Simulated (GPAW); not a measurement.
# Screening of a field by OH/Ta(110)

Aim: the dipole that a field along the normal induces in OH/Ta(110).

Main program and level: GPAW 26.7.0; GPAW, PAW setups; slab in vacuum, relaxation, in the first sound run; inputs show where later runs differ.

**1. The starting structure**

The cell holds 6 atoms: 4 Ta, 1 O and 1 H. Cell: a = 2.867 Å, b = 2.867 Å, c = 28.362 Å, α = 90.0°, β = 90.0°, γ = 70.5°. Vacuum lies along c.

**2. Relaxing the atoms**

Forces are removed first; all later runs use this geometry. The lowest 2 atoms are held at bulk positions and keep their forces.

Input file run.py:

```python
import json
import numpy as np
from ase import Atoms
from ase.constraints import FixAtoms
from ase.optimize import BFGS
from gpaw import GPAW, PW

slab = Atoms(
    ['Ta', 'Ta', 'Ta', 'Ta', 'O', 'H'],
    positions=[
        [0.00000, 0.00000, 9.00000],
        [2.34052, 0.00000, 11.34052],
        [0.00000, 0.00000, 13.68105],
        [2.34052, 0.00000, 16.02157],
        [2.34052, 0.00000, 18.38157],
        [2.34052, 0.00000, 19.36157]],
    cell=[[2.34052, -1.655, 0.0], [2.34052, 1.655, 0.0], [0.0, 0.0, 28.36157]],
    pbc=[True, True, False])

slab.calc = GPAW(mode=PW(500), xc='PBE', kpts={'size': (12, 12, 1), 'gamma': True},
                 occupations={'name': 'fermi-dirac', 'width': 0.1}, nbands='160%',
                 convergence={'density': 1e-05}, maxiter=200,
                 poissonsolver={'dipolelayer': 'xy'},
                 symmetry={'tolerance': 1e-3, 'extra_ids': [1, 1, 0, 0, 0, 0]}, txt='slab.txt')
result = {}
slab.set_constraint(FixAtoms([0, 1]))
path = []
opt = BFGS(slab, maxstep=0.2)
opt.attach(lambda: path.append((slab.get_potential_energy(), slab.positions.tolist(), slab.get_forces().tolist())))
result['relaxed'] = bool(opt.run(fmax=0.03, steps=40))
result['path'] = path
energy = slab.get_potential_energy()
fermi = slab.calc.get_fermi_level()
v = slab.calc.get_electrostatic_potential().mean((0, 1)) - fermi
n = slab.calc.get_pseudo_density().mean((0, 1))
L = slab.cell[2, 2]
z = np.arange(len(v)) * L / len(v)
low, high = slab.positions[:, 2].min(), slab.positions[:, 2].max()
below, above = np.interp([low - 6.8, high + 6.8], z, v)
slopes = [np.interp(x, z, np.gradient(v, z)) for x in (low - 6.8, high + 6.8)]
eps = np.array([[slab.calc.get_eigenvalues(k, s) for k in range(len(slab.calc.get_ibz_k_points()))]
                for s in range(slab.calc.get_number_of_spins())]) - fermi
top, bottom = eps[eps < 0].max(), eps[eps > 0].min()
dipole = slab.get_dipole_moment()[2]
print(f'energy {energy:.4f} eV, Fermi level {fermi:.4f} eV, dipole {dipole:.5f} e A')
print(f'potential 6.8 A off the faces, from the Fermi level: lower {below:.4f} eV, upper {above:.4f} eV')
print(f'slope of the potential there: lower {slopes[0]:.5f}, upper {slopes[1]:.5f} eV/A')
print(f'nearest levels on the mesh: {top:.4f} and {bottom:.4f} eV')
print('magnetic moment', round(slab.get_magnetic_moment(), 3))
result.update(energy=energy, fermi=fermi, dipole=dipole, below=below, above=above, slopes=slopes, edges=[top, bottom],
              z=z.tolist(), v=v.tolist(), n=n.tolist(), positions=slab.positions.tolist(),
              forces=slab.get_forces(apply_constraint=False).tolist(), moments=slab.get_magnetic_moments().tolist())
json.dump(result, open('result.json', 'w'))
```

Command:

```sh
OMP_NUM_THREADS=1 OPENBLAS_NUM_THREADS=1 python run.py
```

The log of the run:

```text
Step          Energy          fmax
BFGS:    0      -47.067994        3.894517
BFGS:    1      -47.439260        4.121107
BFGS:    2      -48.219902        4.285099
BFGS:    3      -48.351351        3.618766
BFGS:    4      -48.312826        5.705958
BFGS:    5      -48.537691        1.458301
BFGS:    6      -48.558719        0.482846
BFGS:    7      -48.563511        0.523139
BFGS:    8      -48.568013        0.427157
BFGS:    9      -48.575891        0.388192
BFGS:   10      -48.583419        0.255922
BFGS:   11      -48.587595        0.318024
BFGS:   12      -48.591171        0.366741
BFGS:   13      -48.596310        0.357891
BFGS:   14      -48.605050        0.408030
BFGS:   15      -48.614249        0.331972
BFGS:   16      -48.620785        0.089785
BFGS:   17      -48.587567        0.517186
BFGS:   18      -48.622848        0.070822
BFGS:   19      -48.623096        0.046278
BFGS:   20      -48.623200        0.025204
energy -48.5435 eV, Fermi level 2.3037 eV, dipole 0.13456 e A
potential 6.8 A off the faces, from the Fermi level: lower 4.7893 eV, upper 1.6509 eV
slope of the potential there: lower 0.00043, upper 0.00092 eV/A
nearest levels on the mesh: -0.0042 and 0.0210 eV
magnetic moment 0.0
```

Elapsed: 2.2 h, on 1 thread of Arm Neoverse V1, shared host; peak memory 0.45 GiB.

Step by step:

| step | energy less that of the first step (eV) | largest force (eV/Å) |
| --- | --- | --- |
| 1 | 0.0000 | 3.8945 |
| 2 | -0.3825 | 4.1211 |
| 3 | -1.1702 | 4.2851 |
| 4 | -1.3017 | 3.6188 |
| 5 | -1.2621 | 5.7060 |
| 6 | -1.4874 | 1.4583 |
| 7 | -1.5084 | 0.4828 |
| 8 | -1.5127 | 0.5231 |
| 9 | -1.5172 | 0.4272 |
| 10 | -1.5247 | 0.3882 |
| 11 | -1.5311 | 0.2559 |
| 12 | -1.5345 | 0.3180 |
| 13 | -1.5378 | 0.3667 |
| 14 | -1.5432 | 0.3579 |
| 15 | -1.5531 | 0.4080 |
| 16 | -1.5639 | 0.3320 |
| 17 | -1.5716 | 0.0898 |
| 18 | -1.5409 | 0.5172 |
| 19 | -1.5738 | 0.0708 |
| 20 | -1.5741 | 0.0463 |
| 21 | -1.5742 | 0.0252 |

The atoms that moved most (Å):

| atom | dx | dy | dz | length |
| --- | --- | --- | --- | --- |
| H6 | 0.000 | 0.000 | -0.428 | 0.428 |
| O5 | 0.000 | 0.000 | -0.415 | 0.415 |
| Ta4 | 0.000 | 0.000 | 0.058 | 0.058 |
| Ta3 | 0.000 | 0.000 | -0.038 | 0.038 |

Final coordinates:

```
Ta O H
1.0
     2.34052   -1.65500    0.00000
     2.34052    1.65500    0.00000
     0.00000    0.00000   28.36157
Ta O H
4 1 1
Direct
  0.00000 0.00000 0.31733
  0.50000 0.50000 0.39986
  0.00000 0.00000 0.48102
  0.50000 0.50000 0.56696
  0.50000 0.50000 0.63350
  0.50000 0.50000 0.66759
```

Numbers from this step:

```yaml
dipole_along_the_normal: 0.1346 e·Å
levels_nearest_the_fermi_level_on_the_mesh: -0.004242, 0.02097 eV from the Fermi level
upper_work_function: 1.651 eV
lower_work_function: 4.789 eV
```

The electrostatic potential energy of an electron (without an applied field's), less the Fermi level, planar mean oscillates, so the rows of the table below give means over windows of 2.46 Å about each position, cut where the curve ends. Its maxima inside the range that stand out by 2 % of the span (Å: eV): 3.4: 4.79, 10.1: -1.35, 12.4: -1.61, 14.9: -0.756, 17.4: 0.410, 18.6: 0.779. Its minima: 9.0: -25.3, 11.4: -25.1, 13.6: -25.0, 16.1: -25.8, 17.9: -8.35, 19.0: -0.693.

The electrostatic potential energy of an electron (without an applied field's), less the Fermi level, planar mean by z; means over each step:

```
z (Å)  electrostatic potential energy of an electron (without an applied field's), less the Fermi level, planar mean (eV)
 1.23                                                                                                                4.67
 3.69                                                                                                                4.79
 6.15                                                                                                                4.49
 8.61                                                                                                               -10.6
11.07                                                                                                               -11.3
13.53                                                                                                               -11.2
15.99                                                                                                               -11.7
18.45                                                                                                               -1.48
20.91                                                                                                                1.52
23.37                                                                                                                1.64
25.83                                                                                                                1.65
```

The pseudo valence density, planar mean oscillates, so the rows of the table below give means over windows of 2.32 Å about each position, cut where the curve ends. Its maxima inside the range that stand out by 2 % of the span (Å: e/Å³): 9.1: 1.48, 11.4: 1.49, 13.7: 1.49, 16.0: 1.50, 17.9: 0.933. Its minima: 10.2: 0.279, 12.5: 0.288, 14.9: 0.246, 17.2: 0.237.

Pseudo valence density, planar mean against z; means over each step:

z (Å), pseudo valence density, planar mean (e/Å³) and a bar:
```
     3.48       0.00 
     5.80       0.00 
     8.12       0.52 #####################
    10.44       0.71 #############################
    12.76       0.73 ##############################
    15.08       0.66 ###########################
    17.40       0.59 ########################
    19.72       0.06 ###
    22.04       0.00 
    24.36       0.00
```

The relaxation lowered the energy of the cell by 1.57 eV (energies extrapolated to zero smearing; the optimiser's log prints free energies). The largest force left on a free atom is 0.025 eV/Å.

**3. The slab's potential**

With the geometry fixed, the planar mean of the potential gives the vacuum level on each side.

This step: GPAW, PAW setups; slab in vacuum (GPAW 26.7.0).

Edit run.py of step 2 so:

```diff
@@ -3,4 +3,2 @@
 from ase import Atoms
-from ase.constraints import FixAtoms
-from ase.optimize import BFGS
 from gpaw import GPAW, PW
@@ -11,7 +9,7 @@
         [0.00000, 0.00000, 9.00000],
-        [2.34052, 0.00000, 11.34052],
-        [0.00000, 0.00000, 13.68105],
-        [2.34052, 0.00000, 16.02157],
-        [2.34052, 0.00000, 18.38157],
-        [2.34052, 0.00000, 19.36157]],
+        [2.34052, -0.00000, 11.34052],
+        [0.00000, 0.00000, 13.64262],
+        [2.34052, -0.00000, 16.07976],
+        [2.34052, -0.00000, 17.96695],
+        [2.34052, -0.00000, 18.93379]],
     cell=[[2.34052, -1.655, 0.0], [2.34052, 1.655, 0.0], [0.0, 0.0, 28.36157]],
@@ -23,10 +21,4 @@
                  poissonsolver={'dipolelayer': 'xy'},
-                 symmetry={'tolerance': 1e-3, 'extra_ids': [1, 1, 0, 0, 0, 0]}, txt='slab.txt')
+                 symmetry={'tolerance': 1e-3}, txt='slab.txt')
 result = {}
-slab.set_constraint(FixAtoms([0, 1]))
-path = []
-opt = BFGS(slab, maxstep=0.2)
-opt.attach(lambda: path.append((slab.get_potential_energy(), slab.positions.tolist(), slab.get_forces().tolist())))
-result['relaxed'] = bool(opt.run(fmax=0.03, steps=40))
-result['path'] = path
 energy = slab.get_potential_energy()
```

The log of the run:

```text
energy -48.5435 eV, Fermi level 2.3037 eV, dipole 0.13456 e A
potential 6.8 A off the faces, from the Fermi level: lower 4.7894 eV, upper 1.6510 eV
slope of the potential there: lower 0.00043, upper 0.00092 eV/A
nearest levels on the mesh: -0.0042 and 0.0210 eV
magnetic moment 0.0
```

Run time: 6.5 min. Hardware: 1 thread; peak memory 0.44 GiB.

This step gave:

```
levels nearest the Fermi level on the mesh : -0.004244, 0.02096 eV from the Fermi level
```

The electrostatic potential energy of an electron (without an applied field's), less the Fermi level, planar mean oscillates, so the rows of the table below give means over windows of 2.46 Å about each position, cut where the curve ends. Its maxima inside the range that stand out by 2 % of the span (Å: eV): 3.4: 4.79, 10.1: -1.35, 12.4: -1.61, 14.9: -0.756, 17.4: 0.410, 18.6: 0.779. Its minima: 9.0: -25.3, 11.4: -25.1, 13.6: -25.0, 16.1: -25.8, 17.9: -8.35, 19.0: -0.693.

Electrostatic potential energy of an electron (without an applied field's), less the Fermi level, planar mean against z; means over each step:

(Unchanged from step 2.)

The pseudo valence density, planar mean oscillates, so the rows of the table below give means over windows of 2.32 Å about each position, cut where the curve ends. Its maxima inside the range that stand out by 2 % of the span (Å: e/Å³): 9.1: 1.48, 11.4: 1.49, 13.7: 1.49, 16.0: 1.50, 17.9: 0.933. Its minima: 10.2: 0.279, 12.5: 0.288, 14.9: 0.246, 17.2: 0.237.

Table of pseudo valence density, planar mean by z; means over each step:

```csv
z (Å),"pseudo valence density, planar mean (e/Å³)"
3.48,1.6e-5
5.80,0.00359
8.12,0.518
10.44,0.713
12.76,0.732
15.08,0.665
17.40,0.589
19.72,0.0619
22.04,2.4e-4
24.36,1.4e-5
```

Force by atom:

```csv
atom,x (eV/Å),y (eV/Å),z (eV/Å),size
Ta1,0.000,0.000,0.313,0.313
Ta2,0.000,0.000,-0.382,0.382
Ta3,0.000,0.000,0.010,0.010
Ta4,0.000,0.000,0.025,0.025
O5,0.000,0.000,-0.012,0.012
H6,0.000,0.000,-0.015,0.015
```

The potential is flat to 9.2e-4 eV/Å where it is read, so the vacuum is wide enough.

**4. Field on**

A uniform field along the normal polarises the slab; the atoms stay fixed, so this is the electronic response alone.

Edit run.py of step 3 so:

```diff
@@ -4,2 +4,3 @@
 from gpaw import GPAW, PW
+from gpaw.external import ConstantElectricField
 
@@ -21,2 +22,3 @@
                  poissonsolver={'dipolelayer': 'xy'},
+                 external=ConstantElectricField(-0.2, [0, 0, 1]),
                  symmetry={'tolerance': 1e-3}, txt='slab.txt')
```

The log of the run:

```text
energy -48.5281 eV, Fermi level 2.2790 eV, dipole 0.00425 e A
potential 6.8 A off the faces, from the Fermi level: lower 3.3298 eV, upper 3.2231 eV
slope of the potential there: lower 0.00032, upper 0.00655 eV/A
nearest levels on the mesh: -0.0048 and 0.0225 eV
magnetic moment 0.0
```

It took 11 min on 1 thread; peak memory 0.7 GiB.

Numbers from this step:

```
dipole along the normal                                         : 0.004247 e·Å
levels nearest the Fermi level on the mesh                      : -0.004844, 0.02253 eV from the Fermi level
potential below the slab, the applied field's own ramp left out : 3.330 eV from the Fermi level
potential above the slab, the applied field's own ramp left out : 3.223 eV from the Fermi level
```

The electrostatic potential energy of an electron (without an applied field's), less the Fermi level, planar mean oscillates, so the rows of the table below give means over windows of 2.41 Å about each position, cut where the curve ends. Its maxima inside the range that stand out by 2 % of the span (Å: eV): 10.1: -2.16, 12.5: -1.95, 14.9: -0.624, 17.4: 1.05, 18.6: 1.69. Its minima: 9.0: -26.4, 11.4: -25.7, 13.6: -25.2, 16.1: -25.4, 17.9: -7.59, 19.0: 0.301.

Table of electrostatic potential energy of an electron (without an applied field's), less the Fermi level, planar mean by z; means over each step:

```csv
z (Å),"electrostatic potential energy of an electron (without an applied field's), less the Fermi level, planar mean (eV)"
1.21,3.33
3.62,3.33
6.03,3.14
8.44,-11.3
10.85,-12.3
13.26,-11.8
15.67,-11.5
18.08,-1.26
20.48,2.66
22.90,3.15
25.30,3.22
27.72,3.23
```

Force by atom:

```
atom  x (eV/Å)  y (eV/Å)  z (eV/Å)   size
 Ta1     0.000     0.000     0.316  0.316
 Ta2     0.000     0.000    -0.389  0.389
 Ta3     0.000     0.000     0.020  0.020
 Ta4     0.000     0.000     0.040  0.040
  O5     0.000     0.000    -0.056  0.056
  H6     0.000     0.000     0.009  0.009
```

The dipole is now 0.00425 e Å, against 0.13 in the run without a field.

**5. Field on**

Edit run.py of step 4 so:

```diff
@@ -22,3 +22,3 @@
                  poissonsolver={'dipolelayer': 'xy'},
-                 external=ConstantElectricField(-0.2, [0, 0, 1]),
+                 external=ConstantElectricField(-0.1, [0, 0, 1]),
                  symmetry={'tolerance': 1e-3}, txt='slab.txt')
```

The log of the run:

```text
energy -48.5327 eV, Fermi level 2.3113 eV, dipole 0.07260 e A
potential 6.8 A off the faces, from the Fermi level: lower 4.0579 eV, upper 2.3585 eV
slope of the potential there: lower 0.00042, upper 0.00179 eV/A
nearest levels on the mesh: -0.0048 and 0.0217 eV
magnetic moment 0.0
```

It took 12 min on 1 thread; peak memory 0.7 GiB.

This step gave:

* dipole along the normal: 0.07260 e·Å
* levels nearest the Fermi level on the mesh: -0.004761, 0.02167 eV from the Fermi level
* potential below the slab, the applied field's own ramp left out: 4.058 eV from the Fermi level
* potential above the slab, the applied field's own ramp left out: 2.359 eV from the Fermi level

The electrostatic potential energy of an electron (without an applied field's), less the Fermi level, planar mean oscillates, so the rows of the table below give means over windows of 2.41 Å about each position, cut where the curve ends. Its maxima inside the range that stand out by 2 % of the span (Å: eV): 3.4: 4.06, 10.1: -1.76, 12.5: -1.79, 14.9: -0.690, 17.4: 0.730, 18.6: 1.23. Its minima: 9.0: -25.9, 11.4: -25.4, 13.6: -25.1, 16.1: -25.6, 17.9: -7.97, 19.0: -0.202.

The electrostatic potential energy of an electron (without an applied field's), less the Fermi level, planar mean by z; means over each step:

```
z (Å)  electrostatic potential energy of an electron (without an applied field's), less the Fermi level, planar mean (eV)
 1.21                                                                                                                3.99
 3.62                                                                                                                4.06
 6.03                                                                                                                3.85
 8.44                                                                                                               -10.7
10.85                                                                                                               -12.0
13.26                                                                                                               -11.7
15.67                                                                                                               -11.6
18.08                                                                                                               -1.66
20.48                                                                                                                1.99
22.90                                                                                                                2.33
25.30                                                                                                                2.36
27.72                                                                                                                2.41
```

Force by atom:

```csv
atom,x (eV/Å),y (eV/Å),z (eV/Å),size
Ta1,0.000,0.000,0.316,0.316
Ta2,0.000,0.000,-0.386,0.386
Ta3,0.000,0.000,0.015,0.015
Ta4,0.000,0.000,0.028,0.028
O5,0.000,0.000,-0.031,0.031
H6,0.000,0.000,-0.002,0.002
```

The dipole is now 0.0726 e Å, against 0.13 in the run without a field.

**6. Field on**

Edit run.py of step 5 so:

```diff
@@ -22,3 +22,3 @@
                  poissonsolver={'dipolelayer': 'xy'},
-                 external=ConstantElectricField(-0.1, [0, 0, 1]),
+                 external=ConstantElectricField(-0.05, [0, 0, 1]),
                  symmetry={'tolerance': 1e-3}, txt='slab.txt')
```

The log of the run:

```text
energy -48.5373 eV, Fermi level 2.3111 eV, dipole 0.10397 e A
potential 6.8 A off the faces, from the Fermi level: lower 4.4233 eV, upper 1.9916 eV
slope of the potential there: lower 0.00043, upper 0.00118 eV/A
nearest levels on the mesh: -0.0046 and 0.0213 eV
magnetic moment 0.0
```

The job ended after 11 min (1 thread; peak memory 0.7 GiB).

**7. Field on**

Edit run.py of step 6 so:

```diff
@@ -22,3 +22,3 @@
                  poissonsolver={'dipolelayer': 'xy'},
-                 external=ConstantElectricField(-0.05, [0, 0, 1]),
+                 external=ConstantElectricField(0.05, [0, 0, 1]),
                  symmetry={'tolerance': 1e-3}, txt='slab.txt')
```

The log of the run:

```text
energy -48.5511 eV, Fermi level 2.2907 eV, dipole 0.16366 e A
potential 6.8 A off the faces, from the Fermi level: lower 5.1558 eV, upper 1.3302 eV
slope of the potential there: lower 0.00042, upper 0.00080 eV/A
nearest levels on the mesh: -0.0039 and 0.0207 eV
magnetic moment 0.0
```

The job ended after 11 min (1 thread; peak memory 0.7 GiB).

The electrostatic potential energy of an electron (without an applied field's), less the Fermi level, planar mean oscillates, so the rows of the table below give means over windows of 2.46 Å about each position, cut where the curve ends. Its maxima inside the range that stand out by 2 % of the span (Å: eV): 3.4: 5.16, 10.1: -1.15, 12.4: -1.53, 14.9: -0.789, 17.4: 0.253, 18.6: 0.558. Its minima: 9.0: -25.1, 11.4: -25.0, 13.6: -25.0, 16.1: -25.8, 17.9: -8.54, 19.0: -0.933.

Electrostatic potential energy of an electron (without an applied field's), less the Fermi level, planar mean against z; means over each step:

| z (Å) | electrostatic potential energy of an electron (without an applied field's), less the Fermi level, planar mean (eV) |
| --- | --- |
| 1.23 | 5.01 |
| 3.69 | 5.16 |
| 6.15 | 4.85 |
| 8.61 | -10.3 |
| 11.07 | -11.2 |
| 13.53 | -11.2 |
| 15.99 | -11.7 |
| 18.45 | -1.69 |
| 20.91 | 1.22 |
| 23.37 | 1.32 |
| 25.83 | 1.33 |

(Continued in part 2 of 2.)

[Logs are printed without paths, hosts, clocks, repeated set-up lines and the standing remarks that a program may print on its own settings, such as how far it seeks lower states.]

[Hosts, paths, dates, database ids (printed as entryN), source tags and the programs' standing remarks are cut or masked in the printed files.]
